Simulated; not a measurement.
## C on Pt(111): change of the work function

Aim: the work function of Pt(111) at several coverages of C (fcc site), and the dipole that each adsorbate carries.

Main program and level: unnamed code; plane-wave DFT, PBEsol, built-in PAW, in the first sound run; inputs show where later runs differ.

### Step 1. The structure

The cell holds 4 atoms: 4 Pt. Cell: a = 2.772 Å, b = 2.772 Å, c = 24.790 Å, α = 90.0°, β = 90.0°, γ = 60.0°. Vacuum lies along c.

### Step 2. The clean slab

The bare slab comes first, as the zero from which every change is counted. The two lowest layers are held at bulk places and the upper ones relax. The dipole correction removes the false field that a one-sided slab makes across the periodic vacuum, so each face gets a flat vacuum level of its own.

Contents of input.yaml:

```yaml
crystal:
  lattice:
    - [2.7718585823, 0.0, 0.0]
    - [1.3859292911, 2.4004999479, 0.0]
    - [0.0, 0.0, 24.7896391657]
  atoms:
    - { symbol: Pt, position: [0.0, 0.0, 0.3630549013] }
    - { symbol: Pt, position: [0.3333333333, 0.3333333333, 0.4543516338] }
    - { symbol: Pt, position: [0.6666666667, 0.6666666667, 0.5456483662] }
    - { symbol: Pt, position: [0.0, 0.0, 0.6369450987] }
kpoints:
  mp_grid: { grid: [12, 12, 1] }
hamiltonian:
  xc: pbesol
scf:
  occupations: { method: fermi_dirac, width: 0.1 }
  convergence: { dr2_threshold: 1.0e-08 }
efield:
  axis: 3
  dipole_correction: true
  ramp_position: 0.97
  ramp_width: 0.06
relax:
  f_tol: 0.02
  max_steps: 60
  constraints: [{ sites: [0, 1] }]
output:
  write_potential: true
  write_density: true
  volumetric_format: npy
```

Started as:

```sh
> dft run input.yaml --threads 4 --pin off --max-ram 12288MiB --backend cpu --events-out ev --progress --plain --runs-dir out
```

Numbers of over 12 decimals in the logs are rounded to 6 here.

Output:

```text
Engine: dft, x86_64-unknown-linux-gnu
Pseudopotentials: kind: paw
Pseudopotential: Pt, paw, valence charge 18, recommended cutoff 420 eV (normal), Pt.paw
Functional definition: PBEsol
  exchange = pbesol_x
  correlation = pbesol_c
Crystal: 4 atoms, lattice volume = 164.946 Å³
Basis set: ecut = 420 eV, 3263 PW (Γ), exchange–correlation on 40×40×360 points (8 copies of the dense FFT grid, shifted against one another)
Bands: 44, of which v1, the nominal top of the filled ones, is band 36 counted from 1 (35 counted from 0)
Symmetry: 6 space group operations
k-points: 19 of 144 (time reversal used)
Non-local potential: Pt, projectors of the file, l = 0: 3, l = 1: 2, l = 2: 2, l = 3: 1
PAW form: soft (Blöchl's): semilocal exchange-correlation on the pseudo side does not see the compensation charge
PAW frozen core: Pt, regenerated for the run's functional, and the local potential with it (the file was generated under x = pbe(κ = 0.804, μ = 0.219515), c = pbe(β = 0.066725))
PAW one-centre angular grid: Pt, 590 points (default); XC on 64 Gauss nodes
Initial density: superposition of atomic densities (neutral atoms: chi_scale 0, normalization atom), corrected by the library's trained network
Initial wavefunctions: pseudopotential atomic-orbital guess
Functional: x = pbesol(κ = 0.804, μ = 0.123457), c = pbesol(β = 0.046)
SCF iter   1: F=—  HF=-49533.913841 eV  |F-HF|=—  |Δ(HF+E_count)|=         —  Δρ=6.68e-3  dr2=3.03e-1  ethr=1.77e-3  p=0.000 e·Å  D=2.45e-13 V/Å  ΔV_dip=-0.00 eV  dr2_dipole=4.86e-7  V_vac-E_F(+/−)=5.33/5.33 eV  ⟨swp⟩=8.9  Hψ=3898  notcnv=0  defer=3
efield: sawtooth ramp at fractional position 0.9700 (set: `efield.ramp_position`, or a place that a band, a saddle search or an elastic batch's reference lends), width 0.0600; the density the first Hamiltonian is built on has a dipole p = 0.000 e·Å; the dipole correction subtracts the counter field D = 2.45e-13 V/Å, which shifts the + side's vacuum level by -0.00 eV against the − side's; the planar-averaged density in the ramp window peaks in size at 7.4e-6 e/Å³
preconditioner: auto → LDOS  [metal: Δε(μ)=0.015 eV  Ē_g=7.789 eV  σ=0.100 eV  W_gap=0.04  n_scr=18 (ndim 8)  ℏωp=18.3 eV  f_vac=0.582  D(μ)=6.46/eV (n_scr^D=38)  β→1.0]
SCF iter   2: F=—  HF=-49533.906558 eV  |F-HF|=—  |Δ(HF+E_count)|=   7.28e-3  Δρ=4.19e-3  dr2=4.10e-2  ethr=4.21e-4  p=-0.000 e·Å  D=-4.42e-6 V/Å  ΔV_dip=0.00 eV  dr2_dipole=2.05e-7  V_vac-E_F(+/−)=5.86/5.86 eV  ⟨swp⟩=3.5  Hψ=1489  notcnv=0  defer=17
SCF iter   3: F=—  HF=-49533.902759 eV  |F-HF|=—  |Δ(HF+E_count)|=   3.80e-3  Δρ=2.01e-3  dr2=2.64e-2  ethr=5.70e-5  p=0.000 e·Å  D=6.91e-6 V/Å  ΔV_dip=-0.00 eV  dr2_dipole=2.16e-8  V_vac-E_F(+/−)=5.72/5.72 eV  ⟨swp⟩=2.4  Hψ=1492  notcnv=0  defer=17
SCF iter   4: F=—  HF=-49533.900430 eV  |F-HF|=—  |Δ(HF+E_count)|=   2.33e-3  Δρ=5.55e-4  dr2=7.73e-4  ethr=3.66e-5  p=-0.000 e·Å  D=-5.14e-6 V/Å  ΔV_dip=0.00 eV  dr2_dipole=1.46e-9  V_vac-E_F(+/−)=5.82/5.82 eV  ⟨swp⟩=2.1  Hψ=1120  notcnv=0  defer=17
SCF iter   5: F=—  HF=-49533.900394 eV  |F-HF|=—  |Δ(HF+E_count)|=   3.59e-5  Δρ=2.32e-4  dr2=2.15e-4  ethr=1.07e-6  p=-0.000 e·Å  D=-6.38e-8 V/Å  ΔV_dip=0.00 eV  dr2_dipole=6.58e-11  V_vac-E_F(+/−)=5.80/5.80 eV  ⟨swp⟩=2.8  Hψ=1494  notcnv=0  defer=17
SCF iter   6: F=—  HF=-49533.900391 eV  |F-HF|=—  |Δ(HF+E_count)|=   3.44e-6  Δρ=4.16e-5  dr2=4.58e-6  ethr=2.99e-7  p=-0.000 e·Å  D=-1.01e-6 V/Å  ΔV_dip=0.00 eV  dr2_dipole=3.28e-10  V_vac-E_F(+/−)=5.79/5.79 eV  ⟨swp⟩=2.0  Hψ=1186  notcnv=0  defer=17
SCF iter   7: F=—  HF=-49533.900397 eV  |F-HF|=—  |Δ(HF+E_count)|=   6.36e-6  Δρ=1.90e-5  dr2=3.80e-7  ethr=6.37e-9  p=-0.000 e·Å  D=-6.79e-7 V/Å  ΔV_dip=0.00 eV  dr2_dipole=1.44e-10  V_vac-E_F(+/−)=5.79/5.79 eV  ⟨swp⟩=3.3  Hψ=1624  notcnv=0  defer=15
SCF iter   8: F=—  HF=-49533.900398 eV  |F-HF|=—  |Δ(HF+E_count)|=   8.65e-7  Δρ=6.16e-6  dr2=2.58e-8  ethr=5.27e-10  p=-0.000 e·Å  D=-2.39e-7 V/Å  ΔV_dip=0.00 eV  dr2_dipole=2.40e-11  V_vac-E_F(+/−)=5.79/5.79 eV  ⟨swp⟩=2.2  Hψ=1277  notcnv=0  defer=13
SCF iter   9: F=-49533.900398 eV  HF=-49533.900398 eV  |F-HF|=2.40e-8  |Δ(HF+E_count)|=   2.33e-7  Δρ=1.22e-6  dr2=1.20e-9  ethr=1.39e-11  p=-0.000 e·Å  D=-1.48e-7 V/Å  ΔV_dip=0.00 eV  dr2_dipole=1.50e-12  V_vac-E_F(+/−)=5.79/5.79 eV  ⟨swp⟩=10.6  Hψ=6029  notcnv=0
SCF 1 converged in 9 iterations: F = -49533.900398 eV  dr2 = 1.20e-9
  greatest PAW one-centre occupation: 1.000 electrons in one spin orbital (limit 2), on the Pt atom at site 2 (counted from 0), in its partial waves of l = 0
relax step   1: F+E_penalty+E_count = -49533.90039805 eV  Δ(F+E_penalty+E_count) = +0.000e0 eV  max|allowed force component| = 2.115e-1 eV/Å  Δτ_max = 0.0000 Å  (9 SCF iters, accepted)
Initial density: handed on by an earlier stage of this run
Initial wavefunctions: those handed on with the density
iter 1 solved again at ethr=1.84e-5 eV; its pass at ethr=3.10e-3 eV (dr2=1.33e-2 eV) is discarded
SCF iter   1: F=—  HF=-49533.902801 eV  |F-HF|=—  |Δ(HF+E_count)|=         —  Δρ=3.89e-3  dr2=1.25e-2  ethr=1.84e-5  p=-0.000 e·Å  D=-2.14e-7 V/Å  ΔV_dip=0.00 eV  dr2_dipole=5.78e-5  V_vac-E_F(+/−)=5.77/5.77 eV  ⟨swp⟩=2.1  Hψ=3089  notcnv=0  defer=18
efield: sawtooth ramp at fractional position 0.9700 (set: `efield.ramp_position`, or a place that a band, a saddle search or an elastic batch's reference lends), width 0.0600; the density the first Hamiltonian is built on has a dipole p = -0.000 e·Å; the dipole correction subtracts the counter field D = -2.14e-7 V/Å, which shifts the + side's vacuum level by +0.00 eV against the − side's; the planar-averaged density in the ramp window peaks in size at 4.1e-7 e/Å³
preconditioner: auto → LDOS  [metal: Δε(μ)=0.013 eV  Ē_g=7.893 eV  σ=0.100 eV  W_gap=0.03  n_scr=18 (ndim 8)  ℏωp=18.3 eV  f_vac=0.584  D(μ)=6.54/eV (n_scr^D=50)  β→1.0]
SCF iter   2: F=—  HF=-49533.901963 eV  |F-HF|=—  |Δ(HF+E_count)|=   8.38e-4  Δρ=1.73e-3  dr2=1.09e-2  ethr=1.74e-5  p=-0.003 e·Å  D=-2.92e-3 V/Å  ΔV_dip=0.07 eV  dr2_dipole=2.32e-3  V_vac-E_F(+/−)=5.84/5.77 eV  ⟨swp⟩=2.0  Hψ=1409  notcnv=0  defer=18
SCF iter   3: F=—  HF=-49533.899699 eV  |F-HF|=—  |Δ(HF+E_count)|=   2.26e-3  Δρ=3.83e-4  dr2=6.29e-4  ethr=1.51e-5  p=0.000 e·Å  D=1.93e-4 V/Å  ΔV_dip=-0.00 eV  dr2_dipole=2.98e-7  V_vac-E_F(+/−)=5.77/5.77 eV  ⟨swp⟩=2.0  Hψ=1301  notcnv=0  defer=18
SCF iter   4: F=—  HF=-49533.899636 eV  |F-HF|=—  |Δ(HF+E_count)|=   6.30e-5  Δρ=1.35e-4  dr2=4.14e-5  ethr=8.74e-7  p=-0.000 e·Å  D=-2.18e-4 V/Å  ΔV_dip=0.01 eV  dr2_dipole=1.59e-7  V_vac-E_F(+/−)=5.78/5.78 eV  ⟨swp⟩=2.6  Hψ=1510  notcnv=0  defer=18
SCF iter   5: F=—  HF=-49533.899627 eV  |F-HF|=—  |Δ(HF+E_count)|=   8.89e-6  Δρ=4.56e-5  dr2=2.21e-5  ethr=5.75e-8  p=-0.000 e·Å  D=-1.73e-4 V/Å  ΔV_dip=0.00 eV  dr2_dipole=1.73e-8  V_vac-E_F(+/−)=5.78/5.77 eV  ⟨swp⟩=2.3  Hψ=1308  notcnv=0  defer=18
SCF iter   6: F=—  HF=-49533.899628 eV  |F-HF|=—  |Δ(HF+E_count)|=   4.62e-7  Δρ=2.60e-5  dr2=1.05e-5  ethr=3.06e-8  p=-0.000 e·Å  D=-1.79e-4 V/Å  ΔV_dip=0.00 eV  dr2_dipole=1.02e-7  V_vac-E_F(+/−)=5.78/5.77 eV  ⟨swp⟩=1.3  Hψ=887  notcnv=0  defer=18
SCF iter   7: F=—  HF=-49533.899639 eV  |F-HF|=—  |Δ(HF+E_count)|=   1.08e-5  Δρ=1.20e-5  dr2=1.54e-6  ethr=1.46e-8  p=-0.000 e·Å  D=-1.83e-4 V/Å  ΔV_dip=0.00 eV  dr2_dipole=9.94e-8  V_vac-E_F(+/−)=5.78/5.78 eV  ⟨swp⟩=1.6  Hψ=897  notcnv=0  defer=18
SCF iter   8: F=—  HF=-49533.899633 eV  |F-HF|=—  |Δ(HF+E_count)|=   5.71e-6  Δρ=3.93e-6  dr2=1.04e-7  ethr=2.15e-9  p=-0.000 e·Å  D=-2.06e-4 V/Å  ΔV_dip=0.01 eV  dr2_dipole=1.94e-9  V_vac-E_F(+/−)=5.78/5.77 eV  ⟨swp⟩=1.7  Hψ=1027  notcnv=0  defer=18
SCF iter   9: F=-49533.899633 eV  HF=-49533.899633 eV  |F-HF|=9.45e-9  |Δ(HF+E_count)|=   1.95e-8  Δρ=1.51e-6  dr2=4.01e-9  ethr=1.39e-11  p=-0.000 e·Å  D=-2.06e-4 V/Å  ΔV_dip=0.01 eV  dr2_dipole=8.04e-10  V_vac-E_F(+/−)=5.78/5.77 eV  ⟨swp⟩=8.8  Hψ=6477  notcnv=0
SCF 2 converged in 9 iterations: F = -49533.899633 eV  dr2 = 4.01e-9
  greatest PAW one-centre occupation: 1.000 electrons in one spin orbital (limit 2), on the Pt atom at site 1 (counted from 0), in its partial waves of l = 0
relax step   2: F+E_penalty+E_count = -49533.89963300 eV  Δ(F+E_penalty+E_count) = +7.650e-4 eV  max|allowed force component| = 2.685e-1 eV/Å  Δτ_max = 0.0538 Å  (9 SCF iters, rejected (line search))
SCF iter   1: F=—  HF=-49533.903561 eV  |F-HF|=—  |Δ(HF+E_count)|=         —  Δρ=1.96e-3  dr2=3.03e-3  ethr=4.42e-5  p=-0.000 e·Å  D=-2.06e-4 V/Å  ΔV_dip=0.01 eV  dr2_dipole=9.89e-5  V_vac-E_F(+/−)=5.79/5.78 eV  ⟨swp⟩=3.3  Hψ=1943  notcnv=0  defer=18
efield: sawtooth ramp at fractional position 0.9700 (set: `efield.ramp_position`, or a place that a band, a saddle search or an elastic batch's reference lends), width 0.0600; the density the first Hamiltonian is built on has a dipole p = -0.000 e·Å; the dipole correction subtracts the counter field D = -2.06e-4 V/Å, which shifts the + side's vacuum level by +0.01 eV against the − side's; the planar-averaged density in the ramp window peaks in size at 3.1e-7 e/Å³
preconditioner: auto → LDOS  [metal: Δε(μ)=0.013 eV  Ē_g=7.879 eV  σ=0.100 eV  W_gap=0.03  n_scr=18 (ndim 8)  ℏωp=18.3 eV  f_vac=0.584  D(μ)=6.58/eV (n_scr^D=50)  β→1.0]
SCF iter   2: F=—  HF=-49533.903414 eV  |F-HF|=—  |Δ(HF+E_count)|=   1.47e-4  Δρ=9.07e-4  dr2=2.90e-3  ethr=4.21e-6  p=0.001 e·Å  D=1.37e-3 V/Å  ΔV_dip=-0.03 eV  dr2_dipole=6.45e-4  V_vac-E_F(+/−)=5.75/5.79 eV  ⟨swp⟩=2.6  Hψ=1758  notcnv=0  defer=18
SCF iter   3: F=—  HF=-49533.902838 eV  |F-HF|=—  |Δ(HF+E_count)|=   5.76e-4  Δρ=2.25e-4  dr2=2.53e-4  ethr=4.03e-6  p=-0.000 e·Å  D=-4.62e-4 V/Å  ΔV_dip=0.01 eV  dr2_dipole=1.42e-5  V_vac-E_F(+/−)=5.80/5.78 eV  ⟨swp⟩=2.1  Hψ=1285  notcnv=0  defer=18
SCF iter   4: F=—  HF=-49533.902808 eV  |F-HF|=—  |Δ(HF+E_count)|=   2.94e-5  Δρ=7.32e-5  dr2=1.34e-5  ethr=3.51e-7  p=-0.000 e·Å  D=-9.09e-5 V/Å  ΔV_dip=0.00 eV  dr2_dipole=3.69e-7  V_vac-E_F(+/−)=5.79/5.78 eV  ⟨swp⟩=3.2  Hψ=1455  notcnv=0  defer=18
SCF iter   5: F=—  HF=-49533.902795 eV  |F-HF|=—  |Δ(HF+E_count)|=   1.37e-5  Δρ=2.44e-5  dr2=5.37e-6  ethr=1.86e-8  p=-0.000 e·Å  D=-9.36e-5 V/Å  ΔV_dip=0.00 eV  dr2_dipole=1.95e-8  V_vac-E_F(+/−)=5.79/5.78 eV  ⟨swp⟩=2.4  Hψ=1343  notcnv=0  defer=18
SCF iter   6: F=—  HF=-49533.902792 eV  |F-HF|=—  |Δ(HF+E_count)|=   2.36e-6  Δρ=1.29e-5  dr2=2.46e-6  ethr=7.45e-9  p=-0.000 e·Å  D=-9.68e-5 V/Å  ΔV_dip=0.00 eV  dr2_dipole=1.16e-7  V_vac-E_F(+/−)=5.79/5.78 eV  ⟨swp⟩=1.9  Hψ=1042  notcnv=0  defer=18
SCF iter   7: F=—  HF=-49533.902792 eV  |F-HF|=—  |Δ(HF+E_count)|=   3.46e-9  Δρ=6.18e-6  dr2=2.94e-7  ethr=3.42e-9  p=-0.000 e·Å  D=-9.46e-5 V/Å  ΔV_dip=0.00 eV  dr2_dipole=3.93e-8  V_vac-E_F(+/−)=5.79/5.78 eV  ⟨swp⟩=1.2  Hψ=832  notcnv=0  defer=18
SCF iter   8: F=—  HF=-49533.902792 eV  |F-HF|=—  |Δ(HF+E_count)|=   7.80e-9  Δρ=2.02e-6  dr2=1.24e-8  ethr=4.08e-10  p=-0.000 e·Å  D=-8.00e-5 V/Å  ΔV_dip=0.00 eV  dr2_dipole=1.55e-11  V_vac-E_F(+/−)=5.79/5.78 eV  ⟨swp⟩=2.3  Hψ=1179  notcnv=0  defer=18
SCF iter   9: F=-49533.902792 eV  HF=-49533.902792 eV  |F-HF|=4.79e-9  |Δ(HF+E_count)|=   9.81e-9  Δρ=7.91e-7  dr2=2.97e-9  ethr=1.39e-11  p=-0.000 e·Å  D=-7.96e-5 V/Å  ΔV_dip=0.00 eV  dr2_dipole=6.84e-10  V_vac-E_F(+/−)=5.79/5.78 eV  ⟨swp⟩=9.9  Hψ=5717  notcnv=0
SCF 3 converged in 9 iterations: F = -49533.902792 eV  dr2 = 2.97e-9
relax step   3: F+E_penalty+E_count = -49533.90279218 eV  Δ(F+E_penalty+E_count) = -2.394e-3 eV  max|allowed force component| = 5.789e-3 eV/Å  Δτ_max = 0.0262 Å  (9 SCF iters, accepted)
NSCF: frozen V_eff on 19 k-points
the band table was solved once a step of the walk had ended and its energy, with any forces and stress, was formed, with the checks that follow a solve (4664 applications of the Hamiltonian). They found nothing against the state; the energy, forces and stress were not computed again (output.eigenvalues in the input reference)
WARN: The output density's exchange-correlation potential varies sharply where the density is thin. Do not read a vacuum level from v_tot or v_xc, or from such a field of the output density. On a cell that repeats whose density bears no net charge and no dipole along the vacuum's axis use v_es (v_loc + v_h of the components); under efield.dipole_correction with no amplitude use v_es + v_field, which holds any externa [...]
SCF converged after 9 iterations
Free energy (F): -49533.902792 eV
Harris-Foulkes:  -49533.902792 eV  (|F-HF|=4.79e-9)
Internal energy: -49533.688247 eV  (E = F + TS)
E sigma→0 (E₀):  -49533.795520 eV
Entropy (-TS):   -0.214545 eV (-53.636 meV/atom)
Fermi energy:    4.792241 eV
Dipole field:    D = -0.000118 V/Å  (p = -0.000108 e·Å, saw-weighted, corrected)
Work function:   Φ+ = 5.7864 eV   Φ− = 5.7835 eV
Levels:          The Fermi level and band energies are counted from a zero that moves with the ramp; work functions are not
--- Per-component energies (eV) ---
  E_band       = -1834.195154
  E_kinetic    = 2547.289881
  E_local      = -126643.172645  (includes V_loc(G=0)·N_el)
  E_nonlocal   = 812.877985
  E_hartree    = 61909.361728
  E_xc         = -1038.253698
  E_vxc        = -1205.442878  (∫ρ·V_xc dr)
  E_paw        = -37265.509040  (= ΣΔE_a)
  E_vpaw       = -1164.468523  (= ΣTr[D̂ρ^β])
  E_aug_tail   = 0.000759  (compensation charges beyond the density's cutoff)
  E_efield     = 0.000000  (sawtooth field / dipole correction)
  E_vefield    = -0.000101  (∫n·V_field dr)
  E_ewald      = 50142.568859
  E_core_change = 1.147925  (= ΣΔE_core)
  E_smearing   = -0.214545  (= −TS)
  E_closure    = 0.000000  (closes the sum)
  Σ components = -49533.902792   (vs F -49533.902792, Δ=0.00e0)
--- Forces (eV/Å), atoms counted from 1 ---
  atom   1  Pt     0.00000000    -0.00000000    -0.03210077
  atom   2  Pt     0.00000000     0.00000000     0.02868609
  atom   3  Pt    -0.00000000    -0.00000000     0.00578917
  atom   4  Pt    -0.00000000     0.00000000    -0.00236313
  max |Σ_I F_I| component: 1.14e-5 eV/Å
--- Band table (eV; the first three rows and the last of 19) ---
  k-point 0: bands = [... 32 lower, 3.1733, 3.5266, 3.5266, 4.2798, 4.2798, 4.3236, 4.7845, 4.7845, ... 4 higher]
  k-point 1: bands = [... 32 lower, 3.0485, 3.3951, 3.5560, 3.6760, 4.1155, 4.2753, 4.7977, 5.2889, ... 4 higher]
  k-point 2: bands = [... 32 lower, 2.8812, 2.9635, 3.3280, 3.5625, 4.2609, 4.4937, 4.8286, 6.2917, ... 4 higher]
  k-point 18: bands = [... 32 lower, 4.1049, 4.4914, 4.5082, 4.5090, 9.6094, 9.6838, 9.6841, 10.4675, ... 4 higher]
--- Relaxed structure (3 steps of the walk, 2 accepted, 0 SCFs on fresh bases) ---
  F+E_penalty+E_count = -49533.90279218 eV   max|allowed force component| = 5.789e-3 eV/Å
  atoms:
    - { symbol: Pt, position: [0.0, 0.0, 0.363055] }
    - { symbol: Pt, position: [0.333333, 0.333333, 0.454352] }
    - { symbol: Pt, position: [0.666667, 0.666667, 0.544591] }
    - { symbol: Pt, position: [-3.2707624313093307e-19, 1.6353812156546583e-19, 0.636089] }
```

Elapsed: 13 s, on 4 threads of Intel Xeon Platinum 8259CL at 2.50GHz (Skylake/Cascade Lake), shared host; peak memory 0.58 GiB.

The steps of the relaxation:

| step | energy less that of the first step (eV) | largest force component (eV/Å) |
| --- | --- | --- |
| 1 | 0.0000 | 0.2115 |
| 2 | 0.0008 | 0.2685 |
| 3 | -0.0024 | 0.0058 |

Relaxation step 2 was tried and not accepted.

Forces are held to the 6 operations that the run works with; a distortion that breaks them can't arise in this run.

The atoms that moved most (Å):

| atom | dx | dy | dz | length |
| --- | --- | --- | --- | --- |
| Pt3 | 0.000 | 0.000 | -0.026 | 0.026 |
| Pt4 | 0.000 | 0.000 | -0.021 | 0.021 |

This step gave:

```yaml
energy_at_zero_smearing: -49533.7955 eV
work_function_upper_face: 5.786 eV
dipole_along_the_normal: -1.08e-4 e·Å
```

Running mean over 2.263 Å of the planar mean; the ramp of the sawtooth is left out. The electron's electrostatic potential energy less the Fermi level by z:

| z (Å) | electron's electrostatic potential energy less the Fermi level (eV) |
| --- | --- |
| 4 | 5.78 |
| 5 | 5.78 |
| 6 | 5.73 |
| 7 | 4.73 |
| 8 | -4.88 |
| 9 | -11.5 |
| 10 | -12.0 |
| 11 | -12.1 |
| 12 | -12.5 |
| 13 | -12.4 |
| 14 | -12.1 |
| 15 | -11.9 |
| 16 | -11.1 |
| 17 | -1.87 |
| 18 | 5.25 |
| 19 | 5.76 |
| 20 | 5.78 |
| 21 | 5.79 |

The relaxation took 3 steps and lowered the energy by 0.0024 eV; the largest force on the free atoms ends at 0.0058 eV/Å.

The work function of the upper face is 5.79 eV.

(Continued in part 2 of 5.)

[Logs are printed without paths, hosts, clocks, repeated set-up lines and the standing remarks that a program may print on its own settings, such as how far it seeks lower states.]

[Hosts, paths, dates, database ids (printed as entryN), source tags and the programs' standing remarks are cut or masked in the printed files.]

[Maps of the electrostatic potential energy from the program leave out the sawtooth potential of an applied field or a dipole correction, so their vacuum need not be flat; planar profiles and work functions include it.]
